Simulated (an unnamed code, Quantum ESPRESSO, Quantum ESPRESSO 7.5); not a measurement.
## honeycomb GeS, 1 layer: response to a perpendicular field

Wanted: polarisability and gap of honeycomb GeS, 1 layer against a perpendicular field.

Main program and level: Quantum ESPRESSO 7.5; plane-wave DFT, PBE, GBRV ultrasoft pseudopotentials (geometry and cross-check by the unnamed code with PAW datasets; geometry under PBE).

### 1. Starting point

The cell holds 2 atoms: 1 S and 1 Ge. Cell: a = 3.490 Å, b = 3.490 Å, c = 18.360 Å, α = 90.0°, β = 90.0°, γ = 120.0°. It derives from GeS. Vacuum lies along c.

This sheet is a model structure: its symmetry is held, and its stability is not tested here.

### 2. Relaxation with the unnamed code

A relaxation in the unnamed code fixes the structure of this slab for the runs on it.

The input, input.yaml:

```yaml
crystal:
  lattice:
    - [3.49, 0.0, 0.0]
    - [-1.745, 3.0224286592, 0.0]
    - [0.0, 0.0, 18.36]
  atoms:
    - { symbol: S, position: [0.6666666667, 0.3333333333, 0.462962963] }
    - { symbol: Ge, position: [0.3333333333, 0.6666666667, 0.537037037] }
kpoints:
  mp_grid: { grid: [12, 12, 1] }
hamiltonian:
  xc: pbe
scf:
  occupations: { method: fermi_dirac, width: 0.05 }
  convergence: { dr2_threshold: 1.0e-08 }
efield:
  axis: 3
  dipole_correction: true
  ramp_position: 0.97
  ramp_width: 0.04
relax:
  f_tol: 0.01
  cell: { fix: [c, alpha, beta] }
output:
  write_potential: true
  write_density: true
  volumetric_format: npy
```

Command:

```
> dft run input.yaml --threads 4 --pin off --max-ram 8192MiB --backend cpu --events-out ev --progress --plain --runs-dir out
```

Numbers of over 12 decimals in the logs are rounded to 6 here.

The program printed:

```text
Warning: relax.cell: scf.convergence.dr2_threshold = 1e-8 eV is looser than the 2e-10 eV advised for a relaxation that steers and ends on the stress (1e-10 eV for each atom of the cell: 2). What an SCF threshold leaves in a stress goes as its square root, and in the free energy as the threshold itself, and one threshold admits the most on a small cell: [figures from the program's tests cut] Set scf.convergence.dr2_threshold to 2e-10 eV or tighter. The threshold is an SCF's pass mark: one that does not reach it within its budget of iterations ends unconverged, or closes short of it on a stop that the run arms, and scf.convergence.dr2_threshold's page says what that costs each kind of run
Engine: dft, aarch64-unknown-linux-gnu
Pseudopotentials: kind: paw
Pseudopotential: S, paw, valence charge 6, recommended cutoff 420 eV (normal), S.paw
Pseudopotential: Ge, paw, valence charge 14, recommended cutoff 420 eV (normal), Ge.paw
Functional definition: PBE
  parameter kappa = 0.804
  parameter beta = 0.066725
  exchange = pbe_x(kappa = kappa, mu = beta*pi^2/3)
  correlation = pbe_c(beta = beta)
Crystal: 2 atoms, lattice volume = 193.666 Å³
Basis set: ecut = 420 eV, 3775 PW (Γ), exchange–correlation on 48×48×250 points (8 copies of the dense FFT grid, shifted against one another)
Bands: 14, of which v1, the nominal top of the filled ones, is band 10 counted from 1 (9 counted from 0)
Symmetry: 6 space group operations
Space group: P3m1 (ITA 156), of the structure as read, at distance tolerance 5.8e-5 Å
k-points: 19 of 144 (time reversal used)
Non-local potential: S, projectors of the file, l = 0: 2, l = 1: 2, l = 2: 2
Non-local potential: Ge, projectors of the file, l = 0: 2, l = 1: 2, l = 2: 3, l = 3: 1
PAW form: soft (Blöchl's): semilocal exchange-correlation on the pseudo side does not see the compensation charge
PAW one-centre angular grid: S, 110 points (default); XC on 64 Gauss nodes
PAW one-centre angular grid: Ge, 590 points (default); XC on 64 Gauss nodes
Initial density: superposition of atomic densities (neutral atoms: chi_scale 0, normalization atom), corrected by the library's trained network
Initial wavefunctions: pseudopotential atomic-orbital guess
Functional: x = pbe(κ = 0.804, μ = 0.219515), c = pbe(β = 0.066725)
SCF iter   1: F=—  HF=-5197.473173 eV  |F-HF|=—  |Δ(HF+E_count)|=         —  Δρ=1.21e-3  dr2=5.24e-3  ethr=1.77e-3  p=0.078 e·Å  D=7.29e-2 V/Å  ΔV_dip=-1.34 eV  dr2_dipole=1.51e-3  V_vac-E_F(+/−)=4.25/5.59 eV  ⟨swp⟩=6.6  Hψ=1760  notcnv=0
efield: sawtooth ramp at fractional position 0.9700 (set: `efield.ramp_position`, or a place that a band, a saddle search or an elastic batch's reference lends), width 0.0400; the density the first Hamiltonian is built on has a dipole p = 0.078 e·Å; the dipole correction subtracts the counter field D = 7.29e-2 V/Å, which shifts the + side's vacuum level by -1.34 eV against the − side's; the planar-averaged density in the ramp window peaks in size at 4.0e-5 e/Å³
preconditioner: auto → none  [insulator: Δε(μ)=2.535 eV  Ē_g=9.875 eV  σ=0.050 eV  W_gap=1.00  n_scr=10 (ndim 8)  ℏωp=8.4 eV  f_vac=0.709  D(μ)=0.00/eV (n_scr^D=0)  ε∞_Penn≈1.7]
SCF iter   2: F=—  HF=-5197.474570 eV  |F-HF|=—  |Δ(HF+E_count)|=   1.40e-3  Δρ=9.78e-4  dr2=9.27e-3  ethr=2.62e-5  p=0.050 e·Å  D=4.63e-2 V/Å  ΔV_dip=-0.85 eV  dr2_dipole=8.35e-4  V_vac-E_F(+/−)=4.52/5.37 eV  ⟨swp⟩=3.1  Hψ=685  notcnv=0
SCF iter   3: F=—  HF=-5197.474830 eV  |F-HF|=—  |Δ(HF+E_count)|=   2.60e-4  Δρ=8.12e-4  dr2=7.84e-3  ethr=2.62e-5  p=0.062 e·Å  D=5.77e-2 V/Å  ΔV_dip=-1.06 eV  dr2_dipole=2.31e-3  V_vac-E_F(+/−)=4.40/5.46 eV  ⟨swp⟩=2.1  Hψ=395  notcnv=0
SCF iter   4: F=—  HF=-5197.473748 eV  |F-HF|=—  |Δ(HF+E_count)|=   1.08e-3  Δρ=2.62e-4  dr2=3.79e-4  ethr=2.62e-5  p=0.051 e·Å  D=4.74e-2 V/Å  ΔV_dip=-0.87 eV  dr2_dipole=1.50e-4  V_vac-E_F(+/−)=4.48/5.35 eV  ⟨swp⟩=1.7  Hψ=289  notcnv=0
SCF iter   5: F=—  HF=-5197.473846 eV  |F-HF|=—  |Δ(HF+E_count)|=   9.83e-5  Δρ=7.35e-5  dr2=1.94e-5  ethr=1.90e-6  p=0.045 e·Å  D=4.22e-2 V/Å  ΔV_dip=-0.78 eV  dr2_dipole=5.61e-6  V_vac-E_F(+/−)=4.52/5.30 eV  ⟨swp⟩=1.8  Hψ=344  notcnv=0
SCF iter   6: F=—  HF=-5197.473863 eV  |F-HF|=—  |Δ(HF+E_count)|=   1.65e-5  Δρ=1.02e-5  dr2=1.76e-7  ethr=9.72e-8  p=0.044 e·Å  D=4.11e-2 V/Å  ΔV_dip=-0.75 eV  dr2_dipole=7.99e-9  V_vac-E_F(+/−)=4.53/5.28 eV  ⟨swp⟩=2.0  Hψ=391  notcnv=0
SCF iter   7: F=—  HF=-5197.473855 eV  |F-HF|=—  |Δ(HF+E_count)|=   7.53e-6  Δρ=2.50e-6  dr2=1.13e-8  ethr=8.78e-10  p=0.044 e·Å  D=4.10e-2 V/Å  ΔV_dip=-0.75 eV  dr2_dipole=2.90e-10  V_vac-E_F(+/−)=4.53/5.28 eV  ⟨swp⟩=3.2  Hψ=531  notcnv=0
SCF iter   8: F=-5197.473855 eV  HF=-5197.473855 eV  |F-HF|=1.46e-9  |Δ(HF+E_count)|=   2.75e-8  Δρ=4.57e-7  dr2=5.13e-10  ethr=5.00e-11  p=0.044 e·Å  D=4.10e-2 V/Å  ΔV_dip=-0.75 eV  dr2_dipole=2.27e-11  V_vac-E_F(+/−)=4.53/5.28 eV  ⟨swp⟩=8.9  Hψ=1474  notcnv=0
SCF 1 converged in 8 iterations: F = -5197.473855 eV  dr2 = 5.13e-10
  greatest PAW one-centre occupation: 0.998 electrons in one spin orbital (limit 2), on the Ge atom at site 1 (counted from 0), in its partial waves of l = 2
relax step   1: F+E_penalty+E_count = -5197.47385516 eV  Δ(F+E_penalty+E_count) = +0.000e0 eV  max|allowed force component| = 5.866e-2 eV/Å  Δτ_max = 0.0000 Å  P = -0.043 GPa  Ω = 193.666 Å³  fix = [c, alpha, beta]  reactions: c -0.066 GPa  (8 SCF iters, accepted)
Crystal: 2 atoms, lattice volume = 193.905 Å³
Initial density: handed on by an earlier stage of this run
Initial wavefunctions: those handed on with the density
iter 1 solved again at ethr=1.05e-6 eV; its pass at ethr=3.10e-3 eV (dr2=2.09e-4 eV) is discarded
SCF iter   1: F=—  HF=-5197.474025 eV  |F-HF|=—  |Δ(HF+E_count)|=         —  Δρ=1.80e-4  dr2=2.17e-4  ethr=1.05e-6  p=0.044 e·Å  D=4.10e-2 V/Å  ΔV_dip=-0.75 eV  dr2_dipole=3.01e-5  V_vac-E_F(+/−)=4.52/5.27 eV  ⟨swp⟩=2.5  Hψ=1640  notcnv=0
efield: sawtooth ramp at fractional position 0.9700 (set: `efield.ramp_position`, or a place that a band, a saddle search or an elastic batch's reference lends), width 0.0400; the density the first Hamiltonian is built on has a dipole p = 0.044 e·Å; the dipole correction subtracts the counter field D = 4.10e-2 V/Å, which shifts the + side's vacuum level by -0.75 eV against the − side's; the planar-averaged density in the ramp window peaks in size at 4.7e-6 e/Å³
preconditioner: auto → none  [insulator: Δε(μ)=2.517 eV  Ē_g=9.919 eV  σ=0.050 eV  W_gap=1.00  n_scr=10 (ndim 8)  ℏωp=8.4 eV  f_vac=0.710  D(μ)=0.00/eV (n_scr^D=0)  ε∞_Penn≈1.7]
[...]
efield: sawtooth ramp at fractional position 0.9700 (set: `efield.ramp_position`, or a place that a band, a saddle search or an elastic batch's reference lends), width 0.0400; the density the first Hamiltonian is built on has a dipole p = 0.043 e·Å; the dipole correction subtracts the counter field D = 4.01e-2 V/Å, which shifts the + side's vacuum level by -0.74 eV against the − side's; the planar-averaged density in the ramp window peaks in size at 5.0e-6 e/Å³
preconditioner: auto → none  [insulator: Δε(μ)=2.518 eV  Ē_g=9.921 eV  σ=0.050 eV  W_gap=1.00  n_scr=10 (ndim 8)  ℏωp=8.4 eV  f_vac=0.710  D(μ)=0.00/eV (n_scr^D=0)  ε∞_Penn≈1.7]
SCF iter   2: F=—  HF=-5197.474022 eV  |F-HF|=—  |Δ(HF+E_count)|=   2.95e-6  Δρ=7.84e-5  dr2=7.33e-5  ethr=9.29e-8  p=0.044 e·Å  D=4.11e-2 V/Å  ΔV_dip=-0.75 eV  dr2_dipole=1.52e-5  V_vac-E_F(+/−)=4.53/5.28 eV  ⟨swp⟩=3.0  Hψ=462  notcnv=0
SCF iter   3: F=—  HF=-5197.474012 eV  |F-HF|=—  |Δ(HF+E_count)|=   1.02e-5  Δρ=2.65e-5  dr2=5.34e-6  ethr=9.29e-8  p=0.043 e·Å  D=4.01e-2 V/Å  ΔV_dip=-0.74 eV  dr2_dipole=9.25e-7  V_vac-E_F(+/−)=4.54/5.27 eV  ⟨swp⟩=2.0  Hψ=318  notcnv=0
SCF iter   4: F=—  HF=-5197.474000 eV  |F-HF|=—  |Δ(HF+E_count)|=   1.20e-5  Δρ=9.17e-6  dr2=1.12e-7  ethr=2.67e-8  p=0.043 e·Å  D=4.03e-2 V/Å  ΔV_dip=-0.74 eV  dr2_dipole=7.48e-9  V_vac-E_F(+/−)=4.53/5.27 eV  ⟨swp⟩=1.6  Hψ=287  notcnv=0
SCF iter   5: F=-5197.474000 eV  HF=-5197.474000 eV  |F-HF|=7.00e-10  |Δ(HF+E_count)|=   8.84e-9  Δρ=2.16e-6  dr2=3.93e-9  ethr=5.00e-11  p=0.043 e·Å  D=4.03e-2 V/Å  ΔV_dip=-0.74 eV  dr2_dipole=7.56e-11  V_vac-E_F(+/−)=4.53/5.27 eV  ⟨swp⟩=7.6  Hψ=1704  notcnv=0
SCF 3 converged in 5 iterations: F = -5197.474000 eV  dr2 = 3.93e-9
relax step   3: F+E_penalty+E_count = -5197.47399997 eV  Δ(F+E_penalty+E_count) = -4.288e-5 eV  max|allowed force component| = 1.550e-3 eV/Å  Δτ_max = 0.0013 Å  P = -0.006 GPa  Ω = 193.729 Å³  energy of the carried Pulay correction = -1.616e-6 eV  fix = [c, alpha, beta]  reactions: c -0.002 GPa  (5 SCF iters, accepted)
Initial wavefunctions: pseudopotential atomic-orbital guess (no wavefunctions were taken with the density)
iter 1 solved again at ethr=3.60e-7 eV; its pass at ethr=3.10e-3 eV (dr2=7.21e-5 eV) is discarded
SCF iter   1: F=—  HF=-5197.473181 eV  |F-HF|=—  |Δ(HF+E_count)|=         —  Δρ=5.38e-5  dr2=1.20e-7  ethr=3.60e-7  p=0.043 e·Å  D=4.03e-2 V/Å  ΔV_dip=-0.74 eV  dr2_dipole=1.34e-10  V_vac-E_F(+/−)=4.53/5.27 eV  ⟨swp⟩=3.3  Hψ=2468  notcnv=0
efield: sawtooth ramp at fractional position 0.9700 (set: `efield.ramp_position`, or a place that a band, a saddle search or an elastic batch's reference lends), width 0.0400; the density the first Hamiltonian is built on has a dipole p = 0.043 e·Å; the dipole correction subtracts the counter field D = 4.03e-2 V/Å, which shifts the + side's vacuum level by -0.74 eV against the − side's; the planar-averaged density in the ramp window peaks in size at 5.0e-6 e/Å³
preconditioner: auto → none  [insulator: Δε(μ)=2.519 eV  Ē_g=9.912 eV  σ=0.050 eV  W_gap=1.00  n_scr=10 (ndim 8)  ℏωp=8.4 eV  f_vac=0.710  D(μ)=0.00/eV (n_scr^D=0)  ε∞_Penn≈1.7]
SCF iter   2: F=—  HF=-5197.473708 eV  |F-HF|=—  |Δ(HF+E_count)|=   5.27e-4  Δρ=2.69e-5  dr2=3.19e-8  ethr=5.99e-10  p=0.043 e·Å  D=4.03e-2 V/Å  ΔV_dip=-0.74 eV  dr2_dipole=3.31e-11  V_vac-E_F(+/−)=4.53/5.27 eV  ⟨swp⟩=3.0  Hψ=552  notcnv=0
SCF iter   3: F=—  HF=-5197.473991 eV  |F-HF|=—  |Δ(HF+E_count)|=   2.83e-4  Δρ=3.06e-6  dr2=9.06e-9  ethr=5.00e-11  p=0.043 e·Å  D=4.03e-2 V/Å  ΔV_dip=-0.74 eV  dr2_dipole=9.16e-11  V_vac-E_F(+/−)=4.53/5.27 eV  ⟨swp⟩=14.2  Hψ=2184  notcnv=0
SCF iter   4: F=-5197.474001 eV  HF=-5197.474001 eV  |F-HF|=3.45e-7  |Δ(HF+E_count)|=   9.51e-6  Δρ=4.56e-7  dr2=1.18e-9  ethr=4.53e-11  p=0.043 e·Å  D=4.03e-2 V/Å  ΔV_dip=-0.74 eV  dr2_dipole=1.07e-10  V_vac-E_F(+/−)=4.53/5.27 eV  ⟨swp⟩=8.8  Hψ=1823  notcnv=0
SCF 4 converged in 4 iterations: F = -5197.474001 eV  dr2 = 1.18e-9
relax step   4: F+E_penalty+E_count = -5197.47400101 eV  Δ(F+E_penalty+E_count) = -1.042e-6 eV  max|allowed force component| = 1.532e-3 eV/Å  Δτ_max = 0.0000 Å  P = -0.006 GPa  Ω = 193.729 Å³  fix = [c, alpha, beta]  reactions: c -0.002 GPa  stress off target by 8.23e-3 GPa on what of the cell is left free  SCF on the basis re-selected at this cell (its energy is not comparable with the rows above)  (4 SCF iters)
basis re-selected at this cell: Δ(F+E_penalty+E_count) = -1.042e-6 eV, ΔP = +0.000 GPa vs the last step (what re-selecting the basis moved, of the pressure what is left beyond the Pulay correction that the steps carried, after the strain that the cell walked since its last selection, with what the two solves' SCF thresholds leave and, on support functions, any second-order correction that the steps lacked; it is no m [...]
WARN: The input density's exchange-correlation potential varies sharply where the density is thin. Do not read a vacuum level from v_tot or v_xc, or from such a field of the output density. On a cell that repeats whose density bears no net charge and no dipole along the vacuum's axis use v_es (v_loc + v_h of the components); under efield.dipole_correction with no amplitude use v_es + v_field, which holds any external [...]
SCF converged after 4 iterations
Free energy (F): -5197.474001 eV
Harris-Foulkes:  -5197.474001 eV  (|F-HF|=3.45e-7)
Internal energy: -5197.474001 eV  (E = F + TS)
E sigma→0 (E₀):  -5197.474001 eV
Fermi energy:    -2.167134 eV
Dipole field:    D = 0.040295 V/Å  (p = 0.043140 e·Å, saw-weighted, corrected)
Work function:   Φ+ = 4.5336 eV   Φ− = 5.2734 eV
Levels:          The Fermi level and band energies are counted from a zero that moves with the ramp; work functions are not
--- Per-component energies (eV) ---
  E_band       = -351.579457
  E_kinetic    = 215.163983
  E_local      = -10132.454203  (includes V_loc(G=0)·N_el)
  E_nonlocal   = 443.740709
  E_hartree    = 4791.538123
  E_xc         = -171.575188
  E_vxc        = -150.285895  (∫ρ·V_xc dr)
  E_paw        = -2616.139804  (= ΣΔE_a)
  E_vpaw       = -310.459748  (= ΣTr[D̂ρ^β])
  E_aug_tail   = 0.000312  (compensation charges beyond the density's cutoff)
  E_efield     = 0.000869  (sawtooth field / dipole correction)
  E_vefield    = -0.364604  (∫n·V_field dr)
  E_ewald      = 2272.251198
  E_smearing   = -0.000000  (= −TS)
  E_closure    = -0.000000  (closes the sum)
  Σ components = -5197.474001   (vs F -5197.474001, Δ=0.00e0)
--- Forces (eV/Å), atoms counted from 1 ---
  atom   1  S      0.00000000    -0.00000000     0.00154018
  atom   2  Ge    -0.00000000     0.00000000    -0.00152286
  max |Σ_I F_I| component: 1.73e-5 eV/Å
--- Stress (GPa, compression-positive) ---
       -0.008230      -0.000000       0.000000
       -0.000000      -0.008230      -0.000000
        0.000000      -0.000000      -0.001663
  P = ⅓ Tr σ = -0.0060 GPa (-0.060 kbar)
--- Band table (eV; the first three rows and the last of 19) ---
  k-point 0: bands = [... 6 lower, -9.6129, -3.8413, -3.8413, -3.7314, -0.4052, 1.7461, 1.7461, 2.0701]
  k-point 1: bands = [... 6 lower, -9.5788, -4.4408, -3.9653, -3.6355, -0.0516, 1.5027, 1.8686, 2.2123]
  k-point 2: bands = [... 6 lower, -9.5186, -5.4930, -4.2705, -3.5262, -0.0344, 1.5072, 2.1120, 2.6090]
  k-point 18: bands = [... 6 lower, -10.6624, -7.4321, -5.6204, -4.1426, -0.7552, 1.4378, 2.4063, 5.5902]
--- Relaxed structure (3 steps of the walk, 3 accepted, 1 SCFs on fresh bases) ---
  F+E_penalty+E_count = -5197.47400101 eV   max|allowed force component| = 1.532e-3 eV/Å   (the final SCF, on the basis selected at the relaxed cell)
  cell:  # Å, volume = 193.7292 Å³
    - [3.490566, 0, 0]
    - [-1.745283, 3.022919, 0]
    - [0, 0, 18.36]
  atoms:
    - { symbol: S, position: [0.666667, 0.333333, 0.463102] }
    - { symbol: Ge, position: [0.333333, 0.666667, 0.536898] }
```

Wall time 4.2 s (4 threads of Arm Neoverse V2, shared host); peak memory 0.44 GiB.

Little changed from the start: no atom moved by 0.005 Å and no cell edge by 0.1 %.

This step gave:

| Quantity | Value |
| --- | --- |
| free energy | -5197.4740 eV |
| Fermi energy | -2.167 eV |
| gap by band count | 2.519 eV |
| symmetry operations | 6 |
| dipole along the normal | 0.04314 e·Å |
| vacuum level at the upper face over a Fermi level inside the gap | 4.534 eV |
| vacuum level at the lower face over a Fermi level inside the gap | 5.273 eV |

(Part 1 of 6 ends here.)

[Logs are printed without paths, hosts, clocks, repeated set-up lines and the standing remarks that a program may print on its own settings, such as how far it seeks lower states.]

[Hosts, paths, dates, database ids (printed as entryN), source tags and the programs' standing remarks are cut or masked in the printed files.]

[Maps of the electrostatic potential energy from the unnamed code leave out the sawtooth potential of an applied field or a dipole correction, so their vacuum need not be flat; planar profiles and work functions include it.]
